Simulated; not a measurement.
# Y on Ir(100): change of the work function, part 2 of 5

Wanted: Δφ(θ) for Y/Ir(100), starting from the bridge site.

Plane-wave DFT, PBE-D3(BJ), built-in PAW.

So far, work function, upper face (eV): step 2 (the clean slab) 5.55.

**3. Adsorbate added, coverage 0.25 ML**

System of this step: YIr16 (Y/Ir(100)). The cell holds 17 atoms: 16 Ir and 1 Y. Its edges and angles: a = 5.431 Å, b = 5.431 Å, c = 26.906 Å, α = 90.0°, β = 90.0°, γ = 90.0°. Vacuum lies along c.

The clean slab as it ended is repeated in the plane and the adsorbate is set on one face; the cell's size fixes the coverage, and the k-mesh shrinks with it to keep the sampling density about even. Adsorbate and upper layers relax, since the dipole depends on the height.

Contents of input.yaml:

```yaml
crystal:
  lattice:
    - [5.4305800796, 0.0, 0.0]
    - [0.0, 5.4305800796, 0.0]
    - [0.0, 0.0, 26.9064714726]
  atoms:
    - { symbol: Ir, position: [0.25, 0.25, 0.3344920202] }
    - { symbol: Ir, position: [0.0, 0.0, 0.4058503179] }
    - { symbol: Ir, position: [0.25, 0.25, 0.478021903] }
    - { symbol: Ir, position: [0.0, 0.0, 0.546601294] }
    - { symbol: Ir, position: [0.25, 0.75, 0.3344920202] }
    - { symbol: Ir, position: [0.0, 0.5, 0.4058503179] }
    - { symbol: Ir, position: [0.25, 0.75, 0.478021903] }
    - { symbol: Ir, position: [0.0, 0.5, 0.546601294] }
    - { symbol: Ir, position: [0.75, 0.25, 0.3344920202] }
    - { symbol: Ir, position: [0.5, 0.0, 0.4058503179] }
    - { symbol: Ir, position: [0.75, 0.25, 0.478021903] }
    - { symbol: Ir, position: [0.5, 0.0, 0.546601294] }
    - { symbol: Ir, position: [0.75, 0.75, 0.3344920202] }
    - { symbol: Ir, position: [0.5, 0.5, 0.4058503179] }
    - { symbol: Ir, position: [0.75, 0.75, 0.478021903] }
    - { symbol: Ir, position: [0.5, 0.5, 0.546601294] }
    - { symbol: "Y", position: [0.25, 0.0, 0.6655079798] }
kpoints:
  mp_grid: { grid: [6, 6, 1] }
hamiltonian:
  xc: pbe
  dispersion: d3bj
scf:
  occupations: { method: fermi_dirac, width: 0.1 }
  convergence: { dr2_threshold: 1.0e-08 }
efield:
  axis: 3
  dipole_correction: true
  ramp_position: 0.97
  ramp_width: 0.06
relax:
  f_tol: 0.02
  max_steps: 60
  constraints: [{ sites: [0, 1, 4, 5, 8, 9, 12, 13] }]
output:
  bader: true
  dos: { projected: true, e_range: [-8, 4] }
  write_potential: true
  write_density: true
  volumetric_format: npy
  elf: true
```

Command:

```console
$ dft run input.yaml --threads 4 --pin off --max-ram 12288MiB --backend cpu --events-out ev --progress --plain --runs-dir out
```

Numbers of over 12 decimals in the logs are rounded to 6 here.

Output:

```text
[...]
Crystal: 17 atoms, lattice volume = 793.504 Å³
Basis set: ecut = 420 eV, 15485 PW (Γ), exchange–correlation on 80×80×360 points (8 copies of the dense FFT grid, shifted against one another)
Bands: 170, of which v1, the nominal top of the filled ones, is band 142 counted from 1 (141 counted from 0)
Symmetry: 4 space group operations
[...]
k-points: 16 of 36
[...]
SCF iter   1: F=—  HF=-194811.273597 eV  |F-HF|=—  |Δ(HF+E_count)|=         —  Δρ=1.07e-2  dr2=2.26e1  ethr=1.77e-3  p=0.407 e·Å  D=9.27e-2 V/Å  ΔV_dip=-2.49 eV  dr2_dipole=8.92e0  V_vac-E_F(+/−)=2.73/5.23 eV  ⟨swp⟩=7.5  Hψ=11187  notcnv=0  defer=4
[...]
SCF iter  13: F=-194810.984444 eV  HF=-194810.984444 eV  |F-HF|=5.24e-10  |Δ(HF+E_count)|=   8.64e-9  Δρ=3.24e-7  dr2=2.78e-9  ethr=3.53e-12  p=0.378 e·Å  D=8.63e-2 V/Å  ΔV_dip=-2.32 eV  dr2_dipole=2.22e-10  V_vac-E_F(+/−)=3.23/5.55 eV  ⟨swp⟩=11.6  Hψ=20085  notcnv=0
WARN: dispersion: an atom stands within reach of a switch of its C6 between two reference coordination numbers of its element: through that C6 alone, e_disp changes by 0.025 eV or more while the distances to its neighbours run over a stretch of 0.05 Å that contains this geometry (sites counted from 0 in the run's list of atoms or, in a supercell that it derives, in that cell's: here a list of 17) — site 16 (Y): coordination number 1.124 (about 0.99 to 1.26 with every neighbour 0.05 Å farther or nearer), switch near 0.958 between the references 1.915 (weight 0.93) and 0.000 (weight 0.07), e_disp changing by some 0.09 eV. [rest of the remark cut]
SCF 1 converged in 13 iterations: F = -194810.984444 eV  dr2 = 2.78e-9
[...]
relax step   1: F+E_penalty+E_count = -194810.98444365 eV  Δ(F+E_penalty+E_count) = +0.000e0 eV  max|allowed force component| = 2.531e0 eV/Å  Δτ_max = 0.0000 Å  (13 SCF iters, accepted)
[...]
SCF iter  11: F=-194811.738307 eV  HF=-194811.738307 eV  |F-HF|=3.76e-8  |Δ(HF+E_count)|=   5.06e-8  Δρ=6.37e-7  dr2=5.18e-9  ethr=3.53e-12  p=0.402 e·Å  D=9.16e-2 V/Å  ΔV_dip=-2.46 eV  dr2_dipole=4.64e-10  V_vac-E_F(+/−)=3.09/5.56 eV  ⟨swp⟩=15.1  Hψ=20538  notcnv=0
SCF 2 converged in 11 iterations: F = -194811.738307 eV  dr2 = 5.18e-9
relax step   2: F+E_penalty+E_count = -194811.73830684 eV  Δ(F+E_penalty+E_count) = -7.539e-1 eV  max|allowed force component| = 3.597e0 eV/Å  Δτ_max = 0.1952 Å  (11 SCF iters, accepted)
SCF iter   1: F=—  HF=-194812.594032 eV  |F-HF|=—  |Δ(HF+E_count)|=         —  Δρ=4.13e-3  dr2=5.21e-1  ethr=1.14e-3  p=0.402 e·Å  D=9.16e-2 V/Å  ΔV_dip=-2.46 eV  dr2_dipole=2.75e-3  V_vac-E_F(+/−)=3.11/5.57 eV  ⟨swp⟩=4.2  Hψ=5886  notcnv=0  defer=24
[...]
SCF iter  12: F=-194812.544094 eV  HF=-194812.544094 eV  |F-HF|=1.11e-9  |Δ(HF+E_count)|=   3.74e-8  Δρ=3.58e-7  dr2=2.76e-9  ethr=3.53e-12  p=0.441 e·Å  D=1.01e-1 V/Å  ΔV_dip=-2.71 eV  dr2_dipole=1.19e-10  V_vac-E_F(+/−)=2.85/5.55 eV  ⟨swp⟩=15.4  Hψ=19892  notcnv=0
[...]
SCF 3 converged in 12 iterations: F = -194812.544094 eV  dr2 = 2.76e-9
[...]
relax step   3: F+E_penalty+E_count = -194812.54409364 eV  Δ(F+E_penalty+E_count) = -8.058e-1 eV  max|allowed force component| = 3.240e0 eV/Å  Δτ_max = 0.1958 Å  (12 SCF iters, accepted)
[...]
relax step   4: F+E_penalty+E_count = -194813.12415436 eV  Δ(F+E_penalty+E_count) = -5.801e-1 eV  max|allowed force component| = 2.498e0 eV/Å  Δτ_max = 0.1974 Å  (12 SCF iters, accepted)
[...]
relax step   5: F+E_penalty+E_count = -194813.55063197 eV  Δ(F+E_penalty+E_count) = -4.265e-1 eV  max|allowed force component| = 1.494e0 eV/Å  Δτ_max = 0.1995 Å  (11 SCF iters, accepted)
[...]
relax step   6: F+E_penalty+E_count = -194813.79968211 eV  Δ(F+E_penalty+E_count) = -2.491e-1 eV  max|allowed force component| = 3.554e-1 eV/Å  Δτ_max = 0.2000 Å  (10 SCF iters, accepted)
[...]
relax step   7: F+E_penalty+E_count = -194813.82505060 eV  Δ(F+E_penalty+E_count) = -2.537e-2 eV  max|allowed force component| = 1.271e-1 eV/Å  Δτ_max = 0.0938 Å  (9 SCF iters, accepted)
[...]
relax step   8: F+E_penalty+E_count = -194813.82901531 eV  Δ(F+E_penalty+E_count) = -3.965e-3 eV  max|allowed force component| = 3.835e-2 eV/Å  Δτ_max = 0.0213 Å  (8 SCF iters, accepted)
SCF iter   1: F=—  HF=-194813.829965 eV  |F-HF|=—  |Δ(HF+E_count)|=         —  Δρ=1.13e-4  dr2=3.00e-4  ethr=5.86e-7  p=0.536 e·Å  D=1.22e-1 V/Å  ΔV_dip=-3.29 eV  dr2_dipole=9.51e-5  V_vac-E_F(+/−)=2.26/5.55 eV  ⟨swp⟩=2.4  Hψ=4612  notcnv=0
[...]
SCF iter   6: F=-194813.829172 eV  HF=-194813.829172 eV  |F-HF|=1.10e-8  |Δ(HF+E_count)|=   4.23e-8  Δρ=6.10e-7  dr2=6.49e-9  ethr=3.53e-12  p=0.536 e·Å  D=1.22e-1 V/Å  ΔV_dip=-3.29 eV  dr2_dipole=3.69e-10  V_vac-E_F(+/−)=2.26/5.55 eV  ⟨swp⟩=10.6  Hψ=21831  notcnv=0
SCF 9 converged in 6 iterations: F = -194813.829172 eV  dr2 = 6.49e-9
relax step   9: F+E_penalty+E_count = -194813.82917172 eV  Δ(F+E_penalty+E_count) = -1.564e-4 eV  max|allowed force component| = 7.411e-3 eV/Å  Δτ_max = 0.0030 Å  (6 SCF iters, accepted)
NSCF: frozen V_eff on 16 k-points
[...]
SCF converged after 6 iterations
Free energy (F): -194813.829172 eV
[...]
Internal energy: -194813.130931 eV  (E = F + TS)
E sigma→0 (E₀):  -194813.480051 eV
Entropy (-TS):   -0.698241 eV (-41.073 meV/atom)
Fermi energy:    5.127311 eV
Dipole field:    D = 0.122327 V/Å  (p = 0.536424 e·Å, saw-weighted, corrected)
Work function:   Φ+ = 2.2629 eV   Φ− = 5.5543 eV
[...]
--- Forces (eV/Å), atoms counted from 1 ---
  atom   1  Ir     0.00000000     0.01670725     0.83425018
  atom   2  Ir     0.06519831     0.00000000    -0.67180070
  atom   3  Ir     0.00000000     0.00023782     0.00194400
  atom   4  Ir    -0.00698809     0.00000000    -0.00052174
  atom   5  Ir     0.00000000    -0.01670725     0.83425018
  atom   6  Ir     0.14258951     0.00000000    -0.97534859
  atom   7  Ir     0.00000000    -0.00023782     0.00194400
  atom   8  Ir    -0.00003294     0.00000000    -0.00115078
  atom   9  Ir     0.00000000    -0.02945780     0.81943810
  atom  10  Ir    -0.06519831     0.00000000    -0.67180070
  atom  11  Ir     0.00000000     0.00039758    -0.00741115
  atom  12  Ir     0.00698809     0.00000000    -0.00052174
  atom  13  Ir     0.00000000     0.02945780     0.81943810
  atom  14  Ir    -0.14258951     0.00000000    -0.97534859
  atom  15  Ir     0.00000000    -0.00039758    -0.00741115
  atom  16  Ir     0.00003294     0.00000000    -0.00115078
  atom  17  Y      0.00000000     0.00000000     0.00120413
  max |Σ_I F_I| component: 2.75e-6 eV/Å
--- Band table (eV; the first three rows and the last of 16) ---
  k-point 0: bands = [... 138 lower, 5.3990, 5.6291, 5.7399, 5.7936, 5.7945, 5.8365, 5.9021, 5.9039, ... 24 higher]
  k-point 1: bands = [... 138 lower, 5.3584, 5.3996, 5.4935, 5.5079, 5.5425, 5.6249, 5.6397, 5.7594, ... 24 higher]
  k-point 2: bands = [... 138 lower, 4.9311, 5.0785, 5.1684, 5.2985, 5.3561, 5.4799, 5.5094, 5.7452, ... 24 higher]
  k-point 15: bands = [... 138 lower, 3.9080, 3.9166, 4.4725, 4.6100, 4.6424, 4.6998, 4.7578, 4.7666, ... 24 higher]
--- Relaxed structure (9 steps of the walk, 9 accepted, 0 SCFs on fresh bases) ---
  F+E_penalty+E_count = -194813.82917172 eV   max|allowed force component| = 7.411e-3 eV/Å
  atoms:
    - { symbol: Ir, position: [0.25, 0.25, 0.3344920202] }
    - { symbol: Ir, position: [0.0, 0.0, 0.405850] }
    - { symbol: Ir, position: [0.25, 0.253141, 0.478820] }
    - { symbol: Ir, position: [-0.00756143, 0.0, 0.546020] }
    - { symbol: Ir, position: [0.25, 0.750000, 0.3344920202] }
    - { symbol: Ir, position: [0.0, 0.5, 0.405850] }
    - { symbol: Ir, position: [0.25, 0.746859, 0.478820] }
    - { symbol: Ir, position: [0.00125156, 0.5, 0.549430] }
    - { symbol: Ir, position: [0.750000, 0.25, 0.3344920202] }
    - { symbol: Ir, position: [0.5, 0.0, 0.405850] }
    - { symbol: Ir, position: [0.750000, 0.256817, 0.477449] }
    - { symbol: Ir, position: [0.507561, 0.0, 0.546020] }
    - { symbol: Ir, position: [0.750000, 0.750000, 0.3344920202] }
    - { symbol: Ir, position: [0.5, 0.5, 0.405850] }
    - { symbol: Ir, position: [0.750000, 0.743183, 0.477449] }
    - { symbol: Ir, position: [0.498748, 0.5, 0.549430] }
    - { symbol: Y, position: [0.25, 0.0, 0.626136] }
--- Bader charges: 17 sites ---
  site symbol  charge [e]  shift [e]
     0     Ir     -0.0608     0.0000
     1     Ir      0.0515     0.0000
     2     Ir      0.0455     0.0001
     3     Ir     -0.4350     0.0001
     4     Ir     -0.0608     0.0000
     5     Ir      0.0578     0.0000
     6     Ir      0.0455     0.0001
     7     Ir     -0.2698     0.0000
     8     Ir     -0.0590     0.0000
     9     Ir      0.0515     0.0000
    10     Ir      0.0246     0.0000
    11     Ir     -0.4350     0.0001
    12     Ir     -0.0590     0.0000
    13     Ir      0.0578     0.0000
    14     Ir      0.0246     0.0000
    15     Ir     -0.2699     0.0000
    16      Y      1.2906     0.0001
  estimated error of the sums over rays = 4.2e-4 e
```

Elapsed: 12 min, on 4 threads of Arm Neoverse V1, shared host; peak memory 3.9 GiB; 48 min of CPU time.

Step by step:

| step | energy less that of the first step (eV) | largest force component (eV/Å) |
| --- | --- | --- |
| 1 | 0.0000 | 2.5311 |
| 2 | -0.7539 | 3.5974 |
| 3 | -1.5597 | 3.2401 |
| 4 | -2.1397 | 2.4983 |
| 5 | -2.5662 | 1.4941 |
| 6 | -2.8152 | 0.3554 |
| 7 | -2.8406 | 0.1271 |
| 8 | -2.8446 | 0.0384 |
| 9 | -2.8447 | 0.0074 |

The run keeps the 4 symmetry operations that it works with, so distortions that break them were not tested.

The atoms that moved most (Å):

| atom | dx | dy | dz | length |
| --- | --- | --- | --- | --- |
| Y17 | 0.000 | 0.000 | -1.059 | 1.059 |
| Ir8 | 0.007 | 0.000 | 0.076 | 0.076 |
| Ir16 | -0.007 | 0.000 | 0.076 | 0.076 |
| Ir12 | 0.041 | 0.000 | -0.016 | 0.044 |
| Ir4 | -0.041 | 0.000 | -0.016 | 0.044 |
| Ir11 | 0.000 | 0.037 | -0.015 | 0.040 |
| Ir15 | 0.000 | -0.037 | -0.015 | 0.040 |
| Ir3 | 0.000 | 0.017 | 0.021 | 0.027 |

The relaxed structure:

```
Ir Y
1.0
     5.43058    0.00000    0.00000
     0.00000    5.43058    0.00000
     0.00000    0.00000   26.90647
Ir Y
16 1
Cartesian
  1.3576 1.3576 9.0000
  0.0000 0.0000 10.9200
  1.3576 1.3747 12.8834
  -0.0411 0.0000 14.6915
  1.3576 4.0729 9.0000
  0.0000 2.7153 10.9200
  1.3576 4.0559 12.8834
  0.0068 2.7153 14.7832
  4.0729 1.3576 9.0000
  2.7153 0.0000 10.9200
  4.0729 1.3947 12.8465
  2.7564 0.0000 14.6915
  4.0729 4.0729 9.0000
  2.7153 2.7153 10.9200
  4.0729 4.0359 12.8465
  2.7085 2.7153 14.7832
  1.3576 0.0000 16.8471
```

This step gave:

```
energy at zero smearing        : -194813.4801 eV
work function, upper face      : 2.263 eV
work function, lower face      : 5.554 eV
dipole along the normal        : 0.5364 e·Å
step between the vacuum levels : -3.291 eV
```

Running mean over 1.92 Å of the planar mean; the ramp of the sawtooth is left out. The electron's electrostatic potential energy less the Fermi level by z:

| z (Å) | electron's electrostatic potential energy less the Fermi level (eV) |
| --- | --- |
| 3.5 | 5.55 |
| 4.0 | 5.55 |
| 4.5 | 5.55 |
| 5.0 | 5.55 |
| 5.5 | 5.54 |
| 6.0 | 5.50 |
| 6.5 | 5.34 |
| 7.0 | 4.73 |
| 7.5 | 2.23 |
| 8.0 | -3.50 |
| 8.5 | -9.50 |
| 9.0 | -12.3 |
| 9.5 | -12.9 |
| 10.0 | -13.2 |
| 10.5 | -13.3 |
| 11.0 | -13.4 |
| 11.5 | -13.3 |
| 12.0 | -13.2 |
| 12.5 | -13.4 |
| 13.0 | -13.6 |
| 13.5 | -13.9 |
| 14.0 | -13.8 |
| 14.5 | -13.1 |
| 15.0 | -11.7 |
| 15.5 | -8.04 |
| 16.0 | -3.59 |
| 16.5 | -1.44 |
| 17.0 | -1.30 |
| 17.5 | -0.825 |
| 18.0 | 0.345 |
| 18.5 | 1.42 |
| 19.0 | 1.91 |
| 19.5 | 2.11 |
| 20.0 | 2.19 |
| 20.5 | 2.23 |
| 21.0 | 2.25 |
| 21.5 | 2.26 |
| 22.0 | 2.26 |
| 22.5 | 2.26 |
| 23.0 | 2.26 |
| 23.5 | 2.26 |

The density of states has structure finer than the step of the table below, so its rows give means over 0.5 eV, whole bins alone (the curve runs from -8 to 1.98 eV). Peaks (eV: height): -3.52: 33.9, -3.40: 43.8, -3.31: 35.6, -3.22: 33.3, -3.07: 44.0, -1.95: 43.5, 0.81: 34.5.

Density of states against energy, zero at the Fermi level; means over each step:

energy (eV), density of states (states/eV a cell) and a bar from the least value:
```
     -7.5        6.8 
     -7.0       11.1 ######
     -6.5       16.6 ###############
     -6.0       19.3 ###################
     -5.5       15.0 ############
     -5.0       15.4 #############
     -4.5       17.5 ################
     -4.0       17.7 ################
     -3.5       26.2 #############################
     -3.0       23.7 #########################
     -2.5       16.6 ###############
     -2.0       26.8 ##############################
     -1.5       20.8 #####################
     -1.0       20.5 ####################
     -0.5       21.7 ######################
      0.0       21.1 #####################
      0.5       17.7 ################
      1.0       22.7 ########################
      1.5       12.8 #########
```

Projected DOS per atom over height of the atomic layer and energy from the Fermi level. Layers: Ir4 Ir4 Ir4 Ir4 Y from below.

Ten even steps from '_' (0.02 states/eV) to '@' (2.46 states/eV), each cell a mean:
```
........@@
::::::::**
++****====
==--==--==
##==--==::
##==--++--
**----==::
++--==**==
@@====**--
**--::**::
==::::**..
**####**..
====++++__
==++====__
--==----__
--==----__
--==----__
--**++--__
::++**--__
..==++..__
__----..__
__....____
```
Columns: height of the atomic layer (Å) from 9 to 16.8 (not evenly spaced); rows upwards: energy from the Fermi level (eV) from -7.96 to 1.95.

Valence density in the ca plane at fractional y = 0.000, with atoms of Ir and Y within 0.2 Å of it. It is the smooth field of the valence electrons, not physical close to the nuclei.

Values in e/Å³, 8 rows by 16 columns, each cell a mean:
```
0.1 0.2 2.2 5.1 0.5 0.3 3.7 4.3 0.2 0.0 0.0 0.0 0.0 0.0 0.0 0.0
0.2 0.4 0.4 0.7 0.3 0.3 0.6 0.7 0.1 0.0 0.0 0.0 0.0 0.0 0.0 0.0
0.2 0.3 0.7 1.3 0.3 0.3 1.1 1.2 0.1 0.0 0.0 0.0 0.0 0.0 0.0 0.0
0.1 0.2 2.9 6.6 0.6 0.3 4.7 5.3 0.3 0.1 0.0 0.0 0.0 0.0 0.0 0.0
0.1 0.2 2.2 5.1 0.5 0.3 3.2 3.7 0.6 0.8 0.1 0.0 0.0 0.0 0.0 0.0
0.2 0.4 0.4 0.7 0.3 0.4 0.5 0.6 1.8 2.9 0.3 0.0 0.0 0.0 0.0 0.0
0.2 0.3 0.7 1.3 0.3 0.3 0.8 1.0 1.5 2.5 0.2 0.0 0.0 0.0 0.0 0.0
0.1 0.2 2.9 6.6 0.6 0.3 4.4 5.0 0.5 0.4 0.1 0.0 0.0 0.0 0.0 0.0
```
Columns run along c (16.0 Å, from fractional 0.29 to 0.89 of the cell), rows up along a (5.4 Å). Atoms in or near the plane, at fractional coordinates: Ir at (0.41, 0.00), Ir at (0.55, 0.99), Ir at (0.41, 0.50), Ir at (0.55, 0.51), Y at (0.63, 0.25).

ELF in the ca plane at fractional y = 0.000, with atoms of Ir and Y within 0.2 Å of it. It is the smooth field of the valence electrons, not physical close to the nuclei.

Ten even steps from '0' (0.00) to '9' (0.85), each cell a mean:
```
22222247677422123676764531001122110000000000
23333334664333222466633442100110000000000000
34443333333333333333433332100000000000000000
34443333333333333334444322100000000000000000
34433333443333333345433332100000000000000000
22222336776332223577754431001111100000000000
12222257557422123764765420001222211000000000
12222247677422223677765334432233321100000000
23333334664333233356543589973234432100000000
34443333333333333323443897994223442110000000
34443333333333333333444885895223443110000000
33433333443333333334443799984223432100000000
22222336776332223577654367752234432100000000
12222257557422123765765421111233321000000000
```
Columns run along c (16.0 Å, from fractional 0.29 to 0.89 of the cell), rows up along a (5.4 Å). Atoms in or near the plane, at fractional coordinates: Ir at (0.41, 0.00), Ir at (0.55, 0.99), Ir at (0.41, 0.50), Ir at (0.55, 0.51), Y at (0.63, 0.25).

Electrostatic potential energy in the ca plane at fractional y = 0.000, with atoms of Ir and Y within 0.2 Å of it. With pseudopotentials it is smooth inside the atoms' cores, unlike the true potential.

Values in eV, 8 rows by 16 columns, each cell a mean:
```
  8   6 -22 -48   1   5 -35 -39   6   7   7   8   8   8   8   9
  7   4   2  -4   5   4  -2  -2   9   9   8   8   8   8   8   9
  7   4  -3 -14   4   5 -10 -11   8   8   8   8   8   8   8   9
  9   7 -28 -55  -1   5 -41 -46   4   5   6   8   8   8   8   9
  8   6 -22 -48   1   5 -31 -36  -6 -15   3   7   8   8   8   9
  7   4   2  -4   5   4   1  -1 -29 -48  -3   7   8   8   8   9
  7   4  -3 -14   4   4  -6  -8 -24 -41  -1   7   8   8   8   9
  9   7 -28 -55  -1   5 -39 -44  -2  -5   4   7   8   8   8   9
```
Columns run along c (16.0 Å, from fractional 0.29 to 0.89 of the cell; values clipped at the 3rd and 97th percentile), rows up along a (5.4 Å). Atoms in or near the plane, at fractional coordinates: Ir at (0.41, 0.00), Ir at (0.55, 0.99), Ir at (0.41, 0.50), Ir at (0.55, 0.51), Y at (0.63, 0.25).

The relaxation took 9 steps and lowered the energy by 2.8 eV; the largest force on the free atoms ends at 0.0074 eV/Å.

By hand: a sheet of dipoles makes a step −p/(ε₀A) in the electron's potential. With e/ε₀ = 180.95 V·Å, p = 0.5364 e·Å and A = 29.49 Å², that is −180.95 × (0.5364) / 29.49 = -3.291 eV, and the two vacuum levels of the run differ by -3.291 eV.

The covered face has 2.26 eV, -3.29 eV against the clean one; the bare back face has moved by -0.01 eV, a measure of how thin the slab is.

(Continued in part 3 of 5.)

[Logs are printed without paths, hosts, clocks, repeated set-up lines and the standing remarks that a program may print on its own settings, such as how far it seeks lower states.]

[Hosts, paths, dates, database ids (printed as entryN), source tags and the programs' standing remarks are cut or masked in the printed files.]

[Maps of the electrostatic potential energy from the program leave out the sawtooth potential of an applied field or a dipole correction, so their vacuum need not be flat; planar profiles and work functions include it.]

[The density of states shown here was stored with 400 of the rows of the run's finer table, so its peaks can read low, often by over a quarter, or be missed, and its means over a window can be off by a tenth or more.]
